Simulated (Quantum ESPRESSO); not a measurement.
# Calculated records

```
SnH2 (P-3m1): zone-centre phonons
1.0
     3.55380    0.00000    0.00000
    -1.77690    3.07768    0.00000
     0.00000    0.00000    3.17569
Sn H
1 2
Direct
  0.00000 0.00000 0.00000
  0.33333 0.66667 0.22165
  0.66667 0.33333 0.77835
# method: DFT LDA, scalar-relativistic, plane waves, PseudoDojo norm-conserving pseudopotentials
# program: Quantum ESPRESSO 7.5
# settings of one run: cutoff 74 Ry, 12×12×8 k-mesh, Marzari-Vanderbilt occupations, smearing width 0.02 Ry, response threshold 1.00e-18, q point (0, 0, 0)
# notes: The structure was built from a prototype and need not be the compound’s stable phase. These are harmonic frequencies at zero temperature: anharmonic shifts and linewidths and thermal expansion are left out. In a metal the frequencies hang on the k mesh and the smearing, most of all near Kohn anomalies.
# space group after relaxation: P-3m1
# volume per atom: 11.6 Å³
# highest optical zone-centre mode (no LO-TO term): 847.9 cm⁻¹
# lowest optical zone-centre mode: -241.7 cm⁻¹
# imaginary optical modes at the zone centre (no q mesh in this session): yes
```

Measured cost of this study's runs, whether or not they are used above (LDA, SnH2, 3 atoms), on shared hosts:

| program | run | k-mesh | cutoff | hardware | runs | wall time |
| --- | --- | --- | --- | --- | --- | --- |
| Quantum ESPRESSO's pw.x | SCF | 6×6×4 | 74 Ry | 4 MPI ranks of Arm Neoverse V1 | 1 | 4.5 s |
| Quantum ESPRESSO's pw.x | cell relaxation | 12×12×6 | 89 Ry | 4 MPI ranks of Arm Neoverse V1 | 1 | 11 min |
| Quantum ESPRESSO's pw.x | SCF | 12×12×8 | 74 Ry | 4 MPI ranks of Arm Neoverse V1 | 1 | 16 s |
| Quantum ESPRESSO's ph.x | phonons by linear response | 12×12×8 | 74 Ry | 4 MPI ranks of Arm Neoverse V1 | 1 | 5.4 min |
| Quantum ESPRESSO's dynmat.x | zone-centre modes, IR and Raman | 12×12×8 | 74 Ry | 1 thread of Arm Neoverse V1 | 2 | 0.45 s each |
| Quantum ESPRESSO's dynmat.x | zone-centre modes, IR and Raman (altered settings) | 12×12×8 | 74 Ry | 1 thread of Arm Neoverse V1 | 1 | 0.45 s |

Each time is that of one step. Some steps read the files of earlier runs, which need not all be listed here.

[Host names and launcher messages were left out of these logs when they were recorded.]

[Logs are printed without paths, hosts, clocks, repeated set-up lines and the standing remarks that a program may print on its own settings, such as how far it seeks lower states.]

[Hosts, paths, dates, database ids (printed as entryN), source tags and the programs' standing remarks are cut or masked in the printed files.]
